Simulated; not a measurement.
# The stack of 2H-WSSe under Hf2CS2 MXene, shifted by two thirds of the diagonal between two gates, part 2 of 3

Aim: screening and gap of the neutral stack of 2H-WSSe under Hf2CS2 MXene, shifted by two thirds of the diagonal between oppositely charged gates.

Plane-wave DFT, PBE-D3(BJ), built-in PAW.

So far. Step 2 (Relaxing the slab): The lattice constant a goes from 3.269 to 3.338 Å.

## 3. Gated layer, displacement field 0, start network

The slab is cut off from its images along the normal. Two sheets of opposite charge stand for the gates, so the stack stays neutral in a displacement field; barriers ahead of the sheets keep electrons from leaking to them. The uncharged case sets the zero.

The cell differs from the one that the last finished run ended in (c 56.625 → 54.686 Å).

input.yaml reads:

```yaml
crystal:
  lattice:
    - [3.3379532964, 0.0, 0.0]
    - [-1.6689766482, 2.8907523513, 0.0]
    - [0.0, 0.0, 54.686190721]
  atoms:
    - { symbol: Se, position: [0.3333333333, 0.6666666667, 0.3913236544] }
    - { symbol: W, position: [0.0, 0.0, 0.4220080257] }
    - { symbol: S, position: [0.3333333333, 0.6666666667, 0.4493016707] }
    - { symbol: S, position: [0.0, 0.0, 0.5019865791] }
    - { symbol: Hf, position: [0.3333333333, 0.6666666667, 0.5312041632] }
    - { symbol: C, position: [0.6666666667, 0.3333333333, 0.5552582215] }
    - { symbol: Hf, position: [0.0, 0.0, 0.579516735] }
    - { symbol: S, position: [0.3333333333, 0.6666666667, 0.6086763456] }
  periodic: [true, true, false]
  symmetry: { detect: true }
kpoints:
  mp_grid: { grid: [24, 24, 1] }
  band_path:
    path: [[0, 0, 0], [0.5, 0, 0], [0.33333333, 0.33333333, 0], [0, 0, 0]]
    npoints: 16
hamiltonian:
  xc: pbe
  dispersion: d3bj
scf:
  occupations: { method: fermi_dirac, width: 0.02585 }
  convergence: { dr2_threshold: 1.0e-10 }
output:
  forces: true
  eigenvalues: true
  dos: { projected: true, e_range: [-3, 3], de: 0.01 }
  write_potential: true
  write_density: true
  volumetric_format: npy
  elf: true
external_charges:
  - { charge: 0, barrier: 10, axis: 3, height: 36.286, sigma: 0.25 }
  - { charge: 0, barrier: 10, axis: 3, height: 18.4, sigma: 0.25 }
```

The run is started by

```console
dft run input.yaml --threads 4 --pin off --max-ram 6144MiB --backend cpu --events-out ev --progress --plain --runs-dir out
```

Numbers of over 12 decimals in the logs are rounded to 6 here.

The log of the run:

```text
[...]
Crystal: 8 atoms, lattice volume = 527.678 Å³
Basis set: ecut = 420 eV, 10443 PW (Γ), exchange–correlation on 48×48×750 points (8 copies of the dense FFT grid, shifted against one another)
Bands: 63, of which v1, the nominal top of the filled ones, is band 52 counted from 1 (51 counted from 0)
Symmetry: 6 space group operations
[...]
k-points: 61 of 576 (time reversal used)
[...]
SCF iter   1: F=—  HF=-50264.363841 eV  |F-HF|=—  |Δ(HF+E_count)|=         —  Δρ=2.40e-3  dr2=2.93e-1  ethr=1.77e-3  ⟨swp⟩=13.9  Hψ=27095  notcnv=0  defer=46
[...]
SCF iter  14: F=-50264.355443 eV  HF=-50264.355443 eV  |F-HF|=2.76e-10  |Δ(HF+E_count)|=   2.98e-9  Δρ=4.54e-8  dr2=8.40e-11  ethr=1.00e-12  ⟨swp⟩=26.0  Hψ=40067  notcnv=0
SCF 1 converged in 14 iterations: F = -50264.355443 eV  dr2 = 8.40e-11
[...]
NSCF: frozen V_eff on 49 k-points
[...]
SCF converged after 14 iterations
Free energy (F): -50264.355443 eV
[...]
Internal energy: -50264.351679 eV  (E = F + TS)
E sigma→0 (E₀):  -50264.353561 eV
Entropy (-TS):   -0.003764 eV (-0.470 meV/atom)
Fermi energy:    -5.331747 eV
[...]
--- Forces (eV/Å), atoms and charges each counted from 1 ---
  atom   1  Se     0.00000000     0.00000000     0.02725516
  atom   2  W     -0.00000000    -0.00000000    -0.00301176
  atom   3  S      0.00000000     0.00000000     0.00178996
  atom   4  S      0.00000000    -0.00000000    -0.00750399
  atom   5  Hf     0.00000000     0.00000000     0.00562034
  atom   6  C      0.00000000    -0.00000000     0.00535374
  atom   7  Hf     0.00000000    -0.00000000    -0.01473734
  atom   8  S     -0.00000000     0.00000000    -0.00169148
  external charge   1     0.00000000     0.00000000     0.01671415
  external charge   2     0.00000000     0.00000000    -0.02978910
  max |Σ_I F_I| component, the external charges' with the atoms': 3.35e-7 eV/Å
--- Band table (eV; the first three rows and the last of 61) ---
  k-point 0: bands = [... 48 lower, -6.2098, -5.1995, -4.7159, -4.7159, -3.5612, -3.5612, -3.5375, -3.0750, ... 7 higher]
  k-point 1: bands = [... 48 lower, -6.0568, -5.2306, -4.9564, -4.8338, -3.6094, -3.4501, -3.4113, -3.1142, ... 7 higher]
  k-point 2: bands = [... 48 lower, -5.9512, -5.5044, -5.3106, -5.0876, -3.7738, -3.2489, -3.2182, -3.2013, ... 7 higher]
  k-point 60: bands = [... 48 lower, -7.6065, -7.5908, -7.4844, -5.8565, -4.4817, -2.6739, -2.2663, -2.2636, ... 7 higher]
```

The job ended after 2.6 min (4 threads of Arm Neoverse V1, shared host; peak memory 2.2 GiB).

Reading the cycles: dr2 is the Hartree energy of the density residual (eV), the measure of convergence; HF is the Harris–Foulkes estimate of the energy, which meets the free energy F at convergence.

Numbers from this step:

* energy at zero smearing: -50264.3536 eV
* potential beyond the upper barrier and gate, less the barrier, from the Fermi level: 6.063 eV

Running mean over a fixed 2.8 Å (it still follows the layers) of the planar mean; beyond a gate it holds the 10 eV model barrier. Table of electron's electrostatic potential energy less the Fermi level by z:

```tsv
z (Å)	electron's electrostatic potential energy less the Fermi level (eV)
4	14.6
6	14.6
8	14.6
10	14.6
12	14.6
14	14.6
16	14.6
18	11.0
20	1.81
22	-8.06
24	-9.01
26	0.0677
28	-6.79
30	-8.66
32	-8.14
34	0.138
36	9.97
38	16.0
40	16.1
42	16.1
44	16.1
46	16.1
48	16.1
50	16.1
```

The density of states has structure finer than the step of the table below, so its rows give means over 0.2 eV, whole bins alone (the curve runs from -3 to 1.99 eV). Peaks (eV: height): -2.71: 12.7, -2.65: 13.9, -2.56: 14.1, -2.43: 14.9, -2.28: 13.8, -2.05: 10.3, 1.98: 12.1.

Table of density of states by energy, zero at the Fermi level; means over each step:

energy (eV), density of states (states/eV a cell) and a bar:
```
     -2.8        7.2 ####################
     -2.6       10.3 ##############################
     -2.4       10.0 #############################
     -2.2        9.2 ##########################
     -2.0        7.9 ######################
     -1.8        5.4 ##############
     -1.6        6.0 ################
     -1.4        6.3 #################
     -1.2        5.7 ###############
     -1.0        6.0 ################
     -0.8        3.8 #########
     -0.6        3.1 #######
     -0.4        1.1 #
     -0.2        1.2 #
      0.0        1.2 #
      0.2        1.0 
      0.4        1.0 
      0.6        0.9 
      0.8        0.9 
      1.0        1.3 #
      1.2        1.7 ##
      1.4        1.8 ###
      1.6        5.0 #############
      1.8        5.8 ###############
```

Projected DOS per atom over height of the atomic layer and energy from the Fermi level. Layers: Se W S S Hf C Hf S from below.

Values in states/eV, 22 rows by 8 columns, each cell a mean:
```
0.95 3.16 0.44 0.13 0.49 0.10 0.49 0.13
1.12 3.44 0.39 0.13 0.45 0.10 0.44 0.13
0.14 0.68 0.08 0.11 0.37 0.09 0.34 0.11
0.05 0.52 0.04 0.12 0.35 0.10 0.32 0.13
0.02 0.26 0.01 0.12 0.30 0.09 0.29 0.13
0.00 0.01 0.00 0.11 0.27 0.09 0.26 0.12
0.00 0.01 0.00 0.15 0.24 0.11 0.23 0.16
0.00 0.01 0.01 0.17 0.22 0.12 0.22 0.19
0.01 0.11 0.07 0.20 0.20 0.14 0.21 0.22
0.01 0.13 0.09 0.22 0.18 0.14 0.19 0.24
0.01 0.14 0.09 0.24 0.11 0.14 0.12 0.26
0.08 0.70 0.17 0.64 0.20 0.43 0.19 0.73
0.17 1.29 0.33 0.64 0.23 0.39 0.23 0.71
0.29 2.12 0.68 1.19 0.38 0.52 0.40 1.21
0.15 0.88 0.30 1.20 0.42 0.50 0.44 1.49
0.51 0.68 0.35 1.59 0.51 0.50 0.47 1.45
0.88 0.37 0.50 1.19 0.41 0.42 0.42 1.16
1.42 0.66 1.01 1.31 0.62 0.67 0.61 1.29
1.85 1.07 1.35 1.35 0.76 0.89 0.73 1.23
1.25 1.01 0.54 1.13 1.14 1.77 1.11 1.28
1.03 0.56 0.56 1.48 1.50 2.19 1.61 1.62
0.49 0.29 0.34 0.75 0.70 1.22 0.64 0.63
```
Columns: height of the atomic layer (Å) from 21.4 to 33.3 (not evenly spaced); rows upwards: energy from the Fermi level (eV) from -2.98 to 1.97.

Electronic bands along the path, in eV, zero at the Fermi level:

```tsv
point	band 49	band 50	band 51	band 52	band 53	band 54	band 55	band 56
Γ	-0.88	0.13	0.62	0.62	1.77	1.77	1.79	2.26
halfway	-1.28	-1.10	-0.90	-0.53	0.41	1.73	1.89	2.53
M	-1.49	-1.40	-1.17	-0.50	-0.41	1.80	2.18	2.69
halfway	-2.16	-2.04	-1.52	-0.86	1.07	1.49	2.52	3.15
K	-2.27	-2.26	-2.15	-0.52	0.85	2.66	3.07	3.07
halfway	-1.69	-1.44	-1.17	-1.01	1.39	1.63	1.80	1.96
Γ	-0.88	0.13	0.62	0.62	1.77	1.77	1.79	2.26
```

ELF in the ca plane at fractional y = 0.667, with atoms of Se and S and Hf within 0.2 Å of it. It is the smooth field of the valence electrons, not physical close to the nuclei.

Values, 5 rows by 16 columns, each cell a mean:
```
0.00 0.00 0.00 0.00 0.00 0.02 0.13 0.28 0.21 0.22 0.24 0.06 0.51 0.78 0.39 0.40
0.00 0.00 0.00 0.00 0.01 0.16 0.49 0.58 0.30 0.30 0.59 0.28 0.36 0.68 0.28 0.28
0.00 0.00 0.00 0.00 0.06 0.56 0.84 0.58 0.45 0.52 0.61 0.74 0.09 0.21 0.58 0.59
0.00 0.00 0.00 0.00 0.08 0.63 0.84 0.42 0.45 0.52 0.40 0.81 0.07 0.12 0.66 0.68
0.00 0.00 0.00 0.00 0.02 0.32 0.72 0.71 0.38 0.41 0.76 0.49 0.24 0.52 0.33 0.32
```
Columns run along c (16.0 Å, from fractional 0.26 to 0.55 of the cell), rows up along a (3.3 Å). Atoms in or near the plane, at fractional coordinates: Se at (0.39, 0.33), S at (0.45, 0.33), Hf at (0.53, 0.33).

Electrostatic potential energy in the ca plane at fractional y = 0.667, with atoms of Se and S and Hf within 0.2 Å of it. With pseudopotentials it is smooth inside the atoms' cores, unlike the true potential.

Ten even steps from '0' (-43 eV) to '9' (1 eV), each cell a mean:
```
99988875567899999988788888888765568899999999
99998875457899999987788888888765568899999999
99888876667888999998888777888876678889999999
97545677777546899999886423578887787656899999
85454478874001589999974000268888885101699999
84576468872020389999872000058898872020389999
84565368873000489999873000058888883010489999
86444578876213799999885201378888886323799999
98766777677778999998887655788877678778999999
```
Columns run along c (16.0 Å, from fractional 0.37 to 0.66 of the cell; values clipped at the 3rd and 97th percentile), rows up along a (3.3 Å). Atoms in or near the plane, at fractional coordinates: Se at (0.39, 0.33), S at (0.45, 0.33), Hf at (0.53, 0.33), S at (0.61, 0.33).

Valence density in the ca plane at fractional y = 0.667, with atoms of Se and S and Hf within 0.2 Å of it. It is the smooth field of the valence electrons, not physical close to the nuclei.

Ten steps, logarithmic in the rise over the least value, from '0' (0 e/Å³) to '9' (29 e/Å³), each cell a mean:
```
00011112221110000011221111111122211110000000
00001112221100000011221111112222211000000000
00111111211111000011111111111111111111000000
01233211112222100001111344211111112222100000
12576321112333210000013687521000122333210000
13798421123213310000014899621000123213310000
13698421123323210000014798621000123323210000
12354221112332210000112566411101112333210000
01122111111221100001111222111111111221100000
```
Columns run along c (16.0 Å, from fractional 0.37 to 0.66 of the cell), rows up along a (3.3 Å). Atoms in or near the plane, at fractional coordinates: Se at (0.39, 0.33), S at (0.45, 0.33), Hf at (0.53, 0.33), S at (0.61, 0.33).

There is no gap.

## 4. Gated layer, displacement field 0.905 V/nm

input.yaml: that of step 3 with these lines changed.

```diff
@@ -30,3 +30,2 @@
   eigenvalues: true
-  dos: { projected: true, e_range: [-3, 3], de: 0.01 }
   write_potential: true
@@ -34,5 +33,6 @@
   volumetric_format: npy
-  elf: true
 external_charges:
   - { charge: 0, barrier: 10, axis: 3, height: 36.286, sigma: 0.25 }
+  - { charge: -0.004825, axis: 3, height: 37.786, sigma: 0.42 }
   - { charge: 0, barrier: 10, axis: 3, height: 18.4, sigma: 0.25 }
+  - { charge: 0.004825, axis: 3, height: 16.9, sigma: 0.42 }
```

The log of the run:

```text
[...]
Crystal: 8 atoms, lattice volume = 527.678 Å³
Basis set: ecut = 420 eV, 10443 PW (Γ), exchange–correlation on 48×48×750 points (8 copies of the dense FFT grid, shifted against one another)
Bands: 63, of which v1, the nominal top of the filled ones, is band 52 counted from 1 (51 counted from 0)
Symmetry: 6 space group operations
[...]
k-points: 61 of 576 (time reversal used)
[...]
SCF iter   1: F=—  HF=-50268.354061 eV  |F-HF|=—  |Δ(HF+E_count)|=         —  Δρ=4.16e-2  dr2=5.91e1  ethr=3.10e-3  ⟨swp⟩=12.7  Hψ=26437  notcnv=0  defer=12
[...]
SCF iter  20: F=-50264.346883 eV  HF=-50264.346883 eV  |F-HF|=9.97e-10  |Δ(HF+E_count)|=  7.06e-10  Δρ=4.40e-8  dr2=4.50e-11  ethr=1.00e-12  ⟨swp⟩=31.5  Hψ=45932  notcnv=0
SCF 1 converged in 20 iterations: F = -50264.346883 eV  dr2 = 4.50e-11
[...]
SCF converged after 20 iterations
Free energy (F): -50264.346883 eV
[...]
Internal energy: -50264.343053 eV  (E = F + TS)
E sigma→0 (E₀):  -50264.344968 eV
Entropy (-TS):   -0.003830 eV (-0.479 meV/atom)
Fermi energy:    -5.327498 eV
[...]
--- Forces (eV/Å), atoms and charges each counted from 1 ---
  atom   1  Se     0.00000000     0.00000000     0.03203821
  atom   2  W      0.00000000    -0.00000000    -0.01831042
  atom   3  S      0.00000000     0.00000000     0.01251442
  atom   4  S     -0.00000000    -0.00000000    -0.00977430
  atom   5  Hf     0.00000000     0.00000000     0.00796744
  atom   6  C      0.00000000    -0.00000000    -0.00300687
  atom   7  Hf     0.00000000    -0.00000000     0.00029893
  atom   8  S      0.00000000     0.00000000    -0.00703231
  external charge   1     0.00000000     0.00000000     0.01613985
  external charge   2     0.00000000     0.00000000    -0.00021846
  external charge   3     0.00000000     0.00000000    -0.03083553
  external charge   4     0.00000000     0.00000000     0.00021793
  max |Σ_I F_I| component, the external charges' with the atoms': 1.11e-6 eV/Å
--- Band table (eV; the first three rows and the last of 61) ---
  k-point 0: bands = [... 48 lower, -6.2088, -5.2096, -4.7092, -4.7092, -3.5555, -3.5555, -3.5299, -3.0940, ... 7 higher]
  k-point 1: bands = [... 48 lower, -6.0546, -5.2402, -4.9496, -4.8271, -3.6031, -3.4443, -3.4046, -3.1344, ... 7 higher]
  k-point 2: bands = [... 48 lower, -5.9501, -5.5002, -5.3167, -5.0809, -3.7675, -3.2705, -3.2127, -3.2008, ... 7 higher]
  k-point 60: bands = [... 48 lower, -7.6016, -7.5892, -7.4791, -5.8766, -4.5000, -2.6884, -2.2738, -2.2648, ... 7 higher]
```

Run time: 3 min. Hardware: 4 threads; peak memory 1.9 GiB; 12 min of CPU time.

Numbers from this step:

| Property | Result |
| --- | --- |
| energy at zero smearing | -50264.3450 eV |
| potential beyond the upper barrier and gate, less the barrier, from the Fermi level | 6.391 eV |

The electronic bands at the labelled points (eV, zero at the Fermi level):

```tsv
point	band 49	band 50	band 51	band 52	band 53	band 54	band 55	band 56
Γ	-0.88	0.12	0.62	0.62	1.77	1.77	1.80	2.23
halfway	-1.28	-1.12	-0.90	-0.53	0.41	1.70	1.87	2.51
M	-1.48	-1.41	-1.18	-0.50	-0.40	1.78	2.15	2.69
halfway	-2.16	-2.04	-1.52	-0.88	1.08	1.47	2.49	3.13
K	-2.27	-2.26	-2.15	-0.55	0.83	2.64	3.05	3.06
halfway	-1.71	-1.44	-1.17	-1.02	1.37	1.62	1.80	1.94
Γ	-0.88	0.12	0.62	0.62	1.77	1.77	1.80	2.23
```

There is no gap.

Of the bands kept, 4 cross the Fermi level on this path.

## 5. Gated layer, displacement field 1.81 V/nm

input.yaml: that of step 4 with these lines changed.

```diff
@@ -35,4 +35,4 @@
   - { charge: 0, barrier: 10, axis: 3, height: 36.286, sigma: 0.25 }
-  - { charge: -0.004825, axis: 3, height: 37.786, sigma: 0.42 }
+  - { charge: -0.009649, axis: 3, height: 37.786, sigma: 0.42 }
   - { charge: 0, barrier: 10, axis: 3, height: 18.4, sigma: 0.25 }
-  - { charge: 0.004825, axis: 3, height: 16.9, sigma: 0.42 }
+  - { charge: 0.009649, axis: 3, height: 16.9, sigma: 0.42 }
```

The log of the run:

```text
[...]
Crystal: 8 atoms, lattice volume = 527.678 Å³
Basis set: ecut = 420 eV, 10443 PW (Γ), exchange–correlation on 48×48×750 points (8 copies of the dense FFT grid, shifted against one another)
Bands: 63, of which v1, the nominal top of the filled ones, is band 52 counted from 1 (51 counted from 0)
Symmetry: 6 space group operations
[...]
k-points: 61 of 576 (time reversal used)
[...]
--- Band table (eV; the first three rows and the last of 61) ---
  k-point 0: bands = [... 48 lower, -6.2084, -5.2200, -4.7030, -4.7030, -3.5504, -3.5504, -3.5229, -3.1139, ... 7 higher]
  k-point 1: bands = [... 48 lower, -6.0532, -5.2502, -4.9434, -4.8210, -3.5973, -3.4391, -3.3985, -3.1554, ... 7 higher]
  k-point 2: bands = [... 48 lower, -5.9498, -5.4969, -5.3226, -5.0748, -3.7619, -3.2939, -3.2079, -3.2005, ... 7 higher]
  k-point 60: bands = [... 48 lower, -7.5994, -7.5880, -7.4716, -5.8974, -4.5191, -2.7044, -2.2861, -2.2658, ... 7 higher]
[key lines of the parts left out:]
SCF converged after 20 iterations
Free energy (F): -50264.335334 eV
Fermi energy:    -5.323809 eV
```

Wall time 3 min (4 threads); peak memory 2 GiB; 12 min of CPU time.

Electronic bands along the path, in eV, zero at the Fermi level:

```tsv
point	band 49	band 50	band 51	band 52	band 53	band 54	band 55	band 56
Γ	-0.88	0.10	0.62	0.62	1.77	1.77	1.80	2.21
halfway	-1.27	-1.14	-0.89	-0.52	0.42	1.67	1.84	2.49
M	-1.48	-1.42	-1.19	-0.50	-0.40	1.75	2.13	2.69
halfway	-2.16	-2.04	-1.52	-0.91	1.08	1.44	2.47	3.11
K	-2.28	-2.26	-2.15	-0.57	0.80	2.62	3.04	3.06
halfway	-1.73	-1.44	-1.18	-1.02	1.35	1.61	1.80	1.91
Γ	-0.88	0.10	0.62	0.62	1.77	1.77	1.80	2.21
```

There is no gap.

Of the bands kept, 4 cross the Fermi level on this path.

## 6. Gated layer, displacement field 2.71 V/nm

input.yaml: that of step 5 with these lines changed.

```diff
@@ -35,4 +35,4 @@
   - { charge: 0, barrier: 10, axis: 3, height: 36.286, sigma: 0.25 }
-  - { charge: -0.009649, axis: 3, height: 37.786, sigma: 0.42 }
+  - { charge: -0.014474, axis: 3, height: 37.786, sigma: 0.42 }
   - { charge: 0, barrier: 10, axis: 3, height: 18.4, sigma: 0.25 }
-  - { charge: 0.009649, axis: 3, height: 16.9, sigma: 0.42 }
+  - { charge: 0.014474, axis: 3, height: 16.9, sigma: 0.42 }
```

The log of the run:

```text
[...]
Crystal: 8 atoms, lattice volume = 527.678 Å³
Basis set: ecut = 420 eV, 10443 PW (Γ), exchange–correlation on 48×48×750 points (8 copies of the dense FFT grid, shifted against one another)
Bands: 63, of which v1, the nominal top of the filled ones, is band 52 counted from 1 (51 counted from 0)
Symmetry: 6 space group operations
[...]
k-points: 61 of 576 (time reversal used)
[...]
--- Band table (eV; the first three rows and the last of 61) ---
  k-point 0: bands = [... 48 lower, -6.2085, -5.2310, -4.6971, -4.6971, -3.5456, -3.5456, -3.5163, -3.1347, ... 7 higher]
  k-point 1: bands = [... 48 lower, -6.0525, -5.2606, -4.9375, -4.8152, -3.5920, -3.4343, -3.3928, -3.1775, ... 7 higher]
  k-point 2: bands = [... 48 lower, -5.9504, -5.4945, -5.3283, -5.0690, -3.7566, -3.3187, -3.2036, -3.2013, ... 7 higher]
  k-point 60: bands = [... 48 lower, -7.5995, -7.5870, -7.4622, -5.9191, -4.5390, -2.7219, -2.3025, -2.2668, ... 7 higher]
[key lines of the parts left out:]
SCF converged after 22 iterations
Free energy (F): -50264.320790 eV
Fermi energy:    -5.320459 eV
```

The job ended after 3.1 min (4 threads; peak memory 2 GiB).

There is no gap.

## 7. Gated layer, displacement field 3.62 V/nm

input.yaml: that of step 6 with these lines changed.

```diff
@@ -30,2 +30,3 @@
   eigenvalues: true
+  dos: { projected: true, e_range: [-3, 3], de: 0.01 }
   write_potential: true
@@ -33,6 +34,7 @@
   volumetric_format: npy
+  elf: true
 external_charges:
   - { charge: 0, barrier: 10, axis: 3, height: 36.286, sigma: 0.25 }
-  - { charge: -0.014474, axis: 3, height: 37.786, sigma: 0.42 }
+  - { charge: -0.019298, axis: 3, height: 37.786, sigma: 0.42 }
   - { charge: 0, barrier: 10, axis: 3, height: 18.4, sigma: 0.25 }
-  - { charge: 0.014474, axis: 3, height: 16.9, sigma: 0.42 }
+  - { charge: 0.019298, axis: 3, height: 16.9, sigma: 0.42 }
```

The log of the run:

```text
[...]
Crystal: 8 atoms, lattice volume = 527.678 Å³
Basis set: ecut = 420 eV, 10443 PW (Γ), exchange–correlation on 48×48×750 points (8 copies of the dense FFT grid, shifted against one another)
Bands: 63, of which v1, the nominal top of the filled ones, is band 52 counted from 1 (51 counted from 0)
Symmetry: 6 space group operations
[...]
k-points: 61 of 576 (time reversal used)
[...]
--- Band table (eV; the first three rows and the last of 61) ---
  k-point 0: bands = [... 48 lower, -6.2093, -5.2425, -4.6915, -4.6915, -3.5411, -3.5411, -3.5100, -3.1567, ... 7 higher]
  k-point 1: bands = [... 48 lower, -6.0523, -5.2715, -4.9319, -4.8097, -3.5870, -3.4299, -3.3876, -3.2006, ... 7 higher]
  k-point 2: bands = [... 48 lower, -5.9519, -5.4929, -5.3337, -5.0636, -3.7518, -3.3449, -3.2034, -3.1997, ... 7 higher]
  k-point 60: bands = [... 48 lower, -7.6014, -7.5861, -7.4513, -5.9419, -4.5600, -2.7410, -2.3221, -2.2675, ... 7 higher]
[key lines of the parts left out:]
SCF converged after 20 iterations
Free energy (F): -50264.303255 eV
Fermi energy:    -5.317350 eV
```

Run time: 3.2 min. Hardware: 4 threads; peak memory 2.2 GiB.

There is no gap.

(Part 2 of 3 ends here.)

[Logs are printed without paths, hosts, clocks, repeated set-up lines and the standing remarks that a program may print on its own settings, such as how far it seeks lower states.]

[Hosts, paths, dates, database ids (printed as entryN), source tags and the programs' standing remarks are cut or masked in the printed files.]

[Maps of the electrostatic potential energy from the program leave out the sawtooth potential of an applied field or a dipole correction, so their vacuum need not be flat; planar profiles and work functions include it.]
